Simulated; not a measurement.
Entries from a set of simulations; values are calculated unless marked as measured.

```json
{"subject": "5-layer 1T-MgI2 (AA) in a perpendicular field", "lattice_ang": [[4.1254, 0.0, -0.0], [-2.0627, 3.5727, 0.0], [0.0, 0.0, 48.7111]], "atoms": [["I", 0.6667, 0.3333, 0.1848], ["Mg", 1.0, 1.0, 0.2193], ["I", 0.3333, 0.6667, 0.2538], ["I", 0.6667, 0.3333, 0.3253], ["Mg", 1.0, 1.0, 0.3597], ["I", 0.3333, 0.6667, 0.3942], ["I", 0.6667, 0.3333, 0.4656], ["Mg", 1.0, 1.0, 0.5], ["I", 0.3333, 0.6667, 0.5344], ["I", 0.6667, 0.3333, 0.6058], ["Mg", 0.0, 0.0, 0.6403], ["I", 0.3333, 0.6667, 0.6747], ["I", 0.6667, 0.3333, 0.7462], ["Mg", 0.0, 0.0, 0.7807], ["I", 0.3333, 0.6667, 0.8152]], "method": "plane-wave DFT, PBE-D3(BJ), built-in PAW (and 1 further level or step)", "program": "unnamed code", "settings_of_one_run": "cutoff 420 eV, 12×12×1 k-mesh, Fermi-Dirac occupations, smearing width 0.02585 eV, 5 layers, stack 5-layer 1T-MgI2 (AA), PAW set soft 2", "cost": "6 runs, 38 min in all on 4 threads of Arm Neoverse V1, shared host (the runs of this entry)", "notes": "The program’s warnings: xc potential rough in thin density. Semilocal functionals give gaps that are too small, and excitons are not included. Spin-orbit coupling is left out, which matters for the bands of elements this heavy.", "results": {"gap_without_field": "3.57 eV", "ionisation_energy_upper_face": "6.32 eV", "electron_affinity_upper_face": "2.75 eV", "equivalent_conductor_thickness_atoms_held": "25.8 Å"}}
```

[Logs are printed without paths, hosts, clocks, repeated set-up lines and the standing remarks that a program may print on its own settings, such as how far it seeks lower states.]

[Hosts, paths, dates, database ids (printed as entryN), source tags and the programs' standing remarks are cut or masked in the printed files.]

[Maps of the electrostatic potential energy from the program leave out the sawtooth potential of an applied field or a dipole correction, so their vacuum need not be flat; planar profiles and work functions include it.]
